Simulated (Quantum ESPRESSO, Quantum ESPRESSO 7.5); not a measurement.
**Complex bands of InP (zinc blende type) under compression and tension**

How does squeezing or stretching InP (zinc blende type) change its quality as a tunnel barrier?

Calculated with Quantum ESPRESSO 7.5; plane-wave DFT, PBE, GBRV ultrasoft pseudopotentials.

### 1. The starting structure

It takes space group F-43m (No. 216, cubic). Conventional cell: a = 5.602 Å, b = 5.602 Å, c = 5.602 Å, α = 90.00°, β = 90.00°, γ = 90.00°. Nearest to In lie 4 P at 2.43 Å. P has 4 In at 2.43 Å nearest. Farther neighbours are not listed.

### 2. SCF with pw.x, a = 5.602 Å

pwcond needs a cell whose third axis lies along the current and stands perpendicular to the other two.

File a0.scf.in:

```
&control
  prefix = 'a0.scf'
  outdir = './out'
  pseudo_dir = './pseudo'
  calculation = 'scf'
  tprnfor = .true.
/
&system
  ibrav = 0
  nat = 4
  ntyp = 2
  ecutwfc = 40
  ecutrho = 200
  occupations = 'fixed'
  nbnd = 22
/
&electrons
  conv_thr = 1e-09
  mixing_beta = 0.6
  electron_maxstep = 120
/
ATOMIC_SPECIES
  In  114.8180  in_pbe_v1.4.uspp.F.UPF
  P   30.9738  p_pbe_v1.5.uspp.F.UPF
CELL_PARAMETERS angstrom
  3.96121218820704 0.00000000000000 0.00000000000000
  0.00000000000000 3.96121218820704 0.00000000000000
  0.00000000000000 0.00000000000000 5.60200000000000
ATOMIC_POSITIONS crystal
  In  0.000000000000 0.000000000000 0.000000000000
  P   0.500000000000 0.000000000000 0.250000000000
  In  0.500000000000 0.500000000000 0.500000000000
  P   0.000000000000 0.500000000000 0.750000000000
K_POINTS automatic
  6 6 6 0 0 0
```

Started as:

```bash
OMP_NUM_THREADS=1 mpirun -n 4 pw.x -nk 4 -in a0.scf.in > a0.scf.out
```

What it wrote:

```text
Program PWSCF v.7.5 starts
[citation notice left out]

     Parallel version (MPI & OpenMP), running on       4 processor cores
     Number of MPI processes:                 4
     Threads/MPI process:                     1

     MPI processes distributed on     1 nodes
[...]
Current dimensions of program PWSCF are:
     Max number of different atomic species (ntypx) = 10
     Max number of k-points (npk) =  40000
     Max angular momentum in pseudopotentials (lmaxx) =  4
     Found identity + ( -0.5000 -0.5000 -0.5000) symmetry
     This is a supercell, fractional translations are disabled
     Message from routine setup:
     using ibrav=0 with symmetry is DISCOURAGED, use correct ibrav instead

     K-points division:     npool     =       4
     Subspace diagonalization in iterative solution of the eigenvalue problem:
     a serial algorithm will be used

     G-vector sticks info
     --------------------
     sticks:   dense  smooth     PW     G-vecs:    dense   smooth      PW
     Sum         885     717    221                28315    20271    3411

     Using Slab Decomposition

     bravais-lattice index     =            0
     lattice parameter (alat)  =       7.4856  a.u.
     unit-cell volume          =     593.1929 (a.u.)^3
     number of atoms/cell      =            4
     number of atomic types    =            2
     number of electrons       =        36.00
     number of Kohn-Sham states=           22
     kinetic-energy cutoff     =      40.0000  Ry
     charge density cutoff     =     200.0000  Ry
     scf convergence threshold =      1.0E-09
     mixing beta               =       0.6000
     number of iterations used =            8  plain     mixing
     Exchange-correlation=  SLA  PW   PBX  PBC
                           (   1   4   3   4   0   0   0)

     celldm(1)=   7.485606  celldm(2)=   0.000000  celldm(3)=   0.000000
     celldm(4)=   0.000000  celldm(5)=   0.000000  celldm(6)=   0.000000

     crystal axes: (cart. coord. in units of alat)
               a(1) = (   1.000000   0.000000   0.000000 )
               a(2) = (   0.000000   1.000000   0.000000 )
               a(3) = (   0.000000   0.000000   1.414214 )

     reciprocal axes: (cart. coord. in units 2 pi/alat)
               b(1) = (  1.000000  0.000000  0.000000 )
               b(2) = (  0.000000  1.000000  0.000000 )
               b(3) = (  0.000000  0.000000  0.707107 )

     PseudoPot. # 1 for In read from file:
     ./pseudo/in_pbe_v1.4.uspp.F.UPF
     Pseudo is Ultrasoft + core correction, Zval = 13.0
     Generated by new atomic code, or converted to UPF format
     Using radial grid of  889 points,  6 beta functions with:
                l(1) =   0
                l(2) =   0
                l(3) =   1
                l(4) =   1
                l(5) =   2
                l(6) =   2
     Q(r) pseudized with  6 coefficients,  rinner =    1.400   1.400   1.400
                                                       1.400   1.400

     PseudoPot. # 2 for P  read from file:
     ./pseudo/p_pbe_v1.5.uspp.F.UPF
     Pseudo is Ultrasoft + core correction, Zval =  5.0
     Generated by new atomic code, or converted to UPF format
     Using radial grid of  903 points,  6 beta functions with:
                l(1) =   0
                l(2) =   0
                l(3) =   1
                l(4) =   1
                l(5) =   2
                l(6) =   2
     Q(r) pseudized with  8 coefficients,  rinner =    1.300   1.300   1.300
                                                       1.300   1.300

     atomic species   valence    mass     pseudopotential
     In               13.00   114.81800     In( 1.00)
     P                 5.00    30.97380     P ( 1.00)

      8 Sym. Ops. (no inversion) found

   Cartesian axes

     site n.     atom                  positions (alat units)
         1        In     tau(   1) = (   0.0000000   0.0000000   0.0000000  )
         2        P      tau(   2) = (   0.5000000   0.0000000   0.3535534  )
         3        In     tau(   3) = (   0.5000000   0.5000000   0.7071068  )
         4        P      tau(   4) = (   0.0000000   0.5000000   1.0606602  )

     number of k points=    40
                       cart. coord. in units 2pi/alat
        k(    1) = (   0.0000000   0.0000000   0.0000000), wk =   0.0092593
        k(    2) = (   0.0000000   0.0000000   0.1178511), wk =   0.0185185
        k(    3) = (   0.0000000   0.0000000   0.2357023), wk =   0.0185185
        k(    4) = (   0.0000000   0.0000000  -0.3535534), wk =   0.0092593
        k(    5) = (   0.0000000   0.1666667   0.0000000), wk =   0.0370370
        k(    6) = (   0.0000000   0.1666667   0.1178511), wk =   0.0740741
        k(    7) = (   0.0000000   0.1666667   0.2357023), wk =   0.0740741
        k(    8) = (   0.0000000   0.1666667  -0.3535534), wk =   0.0370370
        k(    9) = (   0.0000000   0.3333333   0.0000000), wk =   0.0370370
        k(   10) = (   0.0000000   0.3333333   0.1178511), wk =   0.0740741
[...]
k(   40) = (  -0.5000000  -0.5000000  -0.3535534), wk =   0.0092593

     Dense  grid:    28315 G-vectors     FFT dimensions: (  36,  36,  48)

     Smooth grid:    20271 G-vectors     FFT dimensions: (  32,  32,  45)

     Estimated max dynamical RAM per process >      52.00 MB

     Estimated total dynamical RAM >     187.28 MB

     Initial potential from superposition of free atoms

     starting charge      32.9997, renormalised to      36.0000
     Starting wfcs are   26 randomized atomic wfcs

     total cpu time spent up to now is        2.5 secs

     per-process dynamical memory:    44.3 Mb

     Self-consistent Calculation

     iteration #  1     ecut=    40.00 Ry     beta= 0.60
     Davidson diagonalization with overlap
     ethr =  1.00E-02,  avg # of iterations =  3.2

     total cpu time spent up to now is        3.8 secs

     total energy              =    -295.77302862 Ry
     estimated scf accuracy    <       5.12143965 Ry

     iteration #  2     ecut=    40.00 Ry     beta= 0.60
[...]
total energy              =    -297.78221404 Ry
     estimated scf accuracy    <       1.26623991 Ry

     iteration #  3     ecut=    40.00 Ry     beta= 0.60
[...]
total energy              =    -297.99261554 Ry
     estimated scf accuracy    <       0.02059010 Ry

     iteration #  4     ecut=    40.00 Ry     beta= 0.60
[...]
total energy              =    -297.99883203 Ry
     estimated scf accuracy    <       0.00073961 Ry

     iteration #  5     ecut=    40.00 Ry     beta= 0.60
[...]
total energy              =    -297.99896472 Ry
     estimated scf accuracy    <       0.00001841 Ry

     iteration #  6     ecut=    40.00 Ry     beta= 0.60
[...]
total energy              =    -297.99898378 Ry
     estimated scf accuracy    <       0.00000043 Ry

     iteration #  7     ecut=    40.00 Ry     beta= 0.60
[...]
total energy              =    -297.99898423 Ry
     estimated scf accuracy    <       0.00000012 Ry

     iteration #  8     ecut=    40.00 Ry     beta= 0.60
[...]
total energy              =    -297.99898425 Ry
     estimated scf accuracy    <          8.8E-09 Ry

     iteration #  9     ecut=    40.00 Ry     beta= 0.60
[...]
total energy              =    -297.99898425 Ry
     estimated scf accuracy    <          1.1E-09 Ry

     iteration # 10     ecut=    40.00 Ry     beta= 0.60
[...]
End of self-consistent calculation

          k = 0.0000 0.0000 0.0000 (  2509 PWs)   bands (ev):

    -5.9864  -5.6992  -5.6992  -5.6989  -5.5583  -5.5338  -5.5338  -5.4672
    -5.4664  -5.4109  -3.7014  -0.6573   2.4478   6.0201   6.0201   8.8600
     8.8609   8.8609  10.2584  10.3639  11.0624  12.8867

          k = 0.0000 0.0000 0.1179 (  2537 PWs)   bands (ev):

    -5.9719  -5.7265  -5.6894  -5.6894  -5.5514  -5.5457  -5.5457  -5.4722
    -5.4629  -5.4144  -3.5678  -1.0635   2.9769   6.1497   6.1497   8.0291
     8.5334   8.5334  10.4340  11.0608  11.2591  12.5378

          k = 0.0000 0.0000 0.2357 (  2569 PWs)   bands (ev):

    -5.9300  -5.7925  -5.6610  -5.6610  -5.5774  -5.5774  -5.5327  -5.4869
    -5.4531  -5.4248  -3.1847  -1.8404   4.1093   6.5266   6.5266   6.7496
     7.8362   7.8362  10.6877  11.7669  11.8312  12.0747

          k = 0.0000 0.0000-0.3536 (  2566 PWs)   bands (ev):

    -5.8666  -5.8666  -5.6198  -5.6198  -5.6198  -5.6198  -5.5089  -5.5089
    -5.4390  -5.4390  -2.5904  -2.5904   5.4180   5.4180   7.1138   7.1138
     7.1138   7.1138  11.1637  11.1637  12.2920  12.2920

          k = 0.0000 0.1667 0.0000 (  2533 PWs)   bands (ev):

    -5.9665  -5.7432  -5.6879  -5.6810  -5.5677  -5.5444  -5.5305  -5.4709
    -5.4640  -5.4226  -3.4372  -0.6117   2.5252   5.2329   6.2302   7.2496
     8.1897   8.7375  10.8297  11.2560  12.2669  12.9046

          k = 0.0000 0.1667 0.1179 (  2548 PWs)   bands (ev):

    -5.9545  -5.7583  -5.6803  -5.6801  -5.5753  -5.5569  -5.5273  -5.4672
    -5.4664  -5.4238  -3.3095  -0.9602   2.9018   5.4613   6.3505   6.5626
     8.4744   8.4749  10.9513  11.0980  12.3846  13.4038

[...]
highest occupied, lowest unoccupied level (ev):     8.8609   10.2584

!    total energy              =    -297.99898425 Ry
     estimated scf accuracy    <          1.0E-10 Ry

     The total energy is the sum of the following terms:
     one-electron contribution =     -98.30473632 Ry
     hartree contribution      =      75.86029485 Ry
     xc contribution           =     -87.81755989 Ry
     ewald contribution        =    -187.73698289 Ry

     convergence has been achieved in  10 iterations

     Forces acting on atoms (cartesian axes, Ry/au):

     atom    1 type  1   force =     0.00000000    0.00000000    0.00000000
     atom    2 type  2   force =     0.00000000    0.00000000   -0.00000017
     atom    3 type  1   force =     0.00000000    0.00000000    0.00000000
     atom    4 type  2   force =     0.00000000    0.00000000    0.00000017

     Total force =     0.000000     Total SCF correction =     0.000002
     SCF correction compared to forces is large: reduce conv_thr to get better values

[...]
=------------------------------------------------------------------------------=
   JOB DONE.
=------------------------------------------------------------------------------=
```

Elapsed: 15 s, on 4 MPI ranks of Intel Xeon at 2.70GHz, shared host; peak memory 0.38 GiB.

Read from the output:

- free energy: -4054.4827 eV
- valence top, on the run's zero: 8.861 eV
- conduction bottom, on the run's zero: 10.26 eV
- gap by band count: 1.398 eV

[end of part 1 of 4]

[Logs are printed without paths, hosts, clocks, repeated set-up lines and the standing remarks that a program may print on its own settings, such as how far it seeks lower states.]

[Hosts, paths, dates, database ids (printed as entryN), source tags and the programs' standing remarks are cut or masked in the printed files.]

[Maps of the electrostatic potential energy from the unnamed code leave out the sawtooth potential of an applied field or a dipole correction, so their vacuum need not be flat; planar profiles and work functions include it.]
